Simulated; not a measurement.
Records of electronic-structure calculations.

**Bismuthene bilayer (AA') in a perpendicular field**

The cell holds 4 atoms: 4 Bi. Cell: a = 4.207 Å, b = 4.207 Å, c = 25.168 Å, α = 90.0°, β = 90.0°, γ = 120.0°. Regions: layer 1: bismuthene, 2 atoms (2 Bi); layer 2: bismuthene, 2 atoms (2 Bi). Vacuum lies along c.

| Item | Value |
| --- | --- |
| method | plane-wave DFT, PBEsol-D3(BJ), built-in PAW (set soft_1); PAW set soft_1 (and 4 further levels or steps) |
| program | unnamed code |
| settings of one run | cutoff 420 eV, 12×12×1 k-mesh, smearing width 0.05 eV, 2 layers, stack bismuthene bilayer (AA'), PAW set soft 1 |
| cost | 10 runs, 5.5 min in all on 4 threads of Arm Neoverse V2, shared host (the runs of this entry) |
| notes | The program’s warnings: xc potential rough in thin density. Semilocal functionals give gaps that are too small, and excitons are not included. The field series itself is without spin-orbit coupling. |
| gap without field | 0.225 eV |
| ionisation energy, upper face | 3.96 eV |
| electron affinity, upper face | 3.74 eV |
| equivalent conductor thickness, atoms held | 9.85 Å |
| largest split over 2k that stays linear in k at 0 V/Å | 0 eV Å |
| largest split over 2k that stays linear in k at 0.3 V/Å | 0.261 eV Å |

The induced dipole equals that of a perfect conductor 9.85 Å thick, while the outer atoms lie 7.17 Å apart; an out-of-plane ε follows only once a thickness t is chosen, by 1 − 1/ε = 9.85 Å / t. The gap goes from 0.23 eV to 0.16 eV at 0.5 V/Å.

[Hosts, paths, dates, database ids (printed as entryN), source tags and the programs' standing remarks are cut or masked in the printed files.]

[Maps of the electrostatic potential energy from the program leave out the sawtooth potential of an applied field or a dipole correction, so their vacuum need not be flat; planar profiles and work functions include it.]
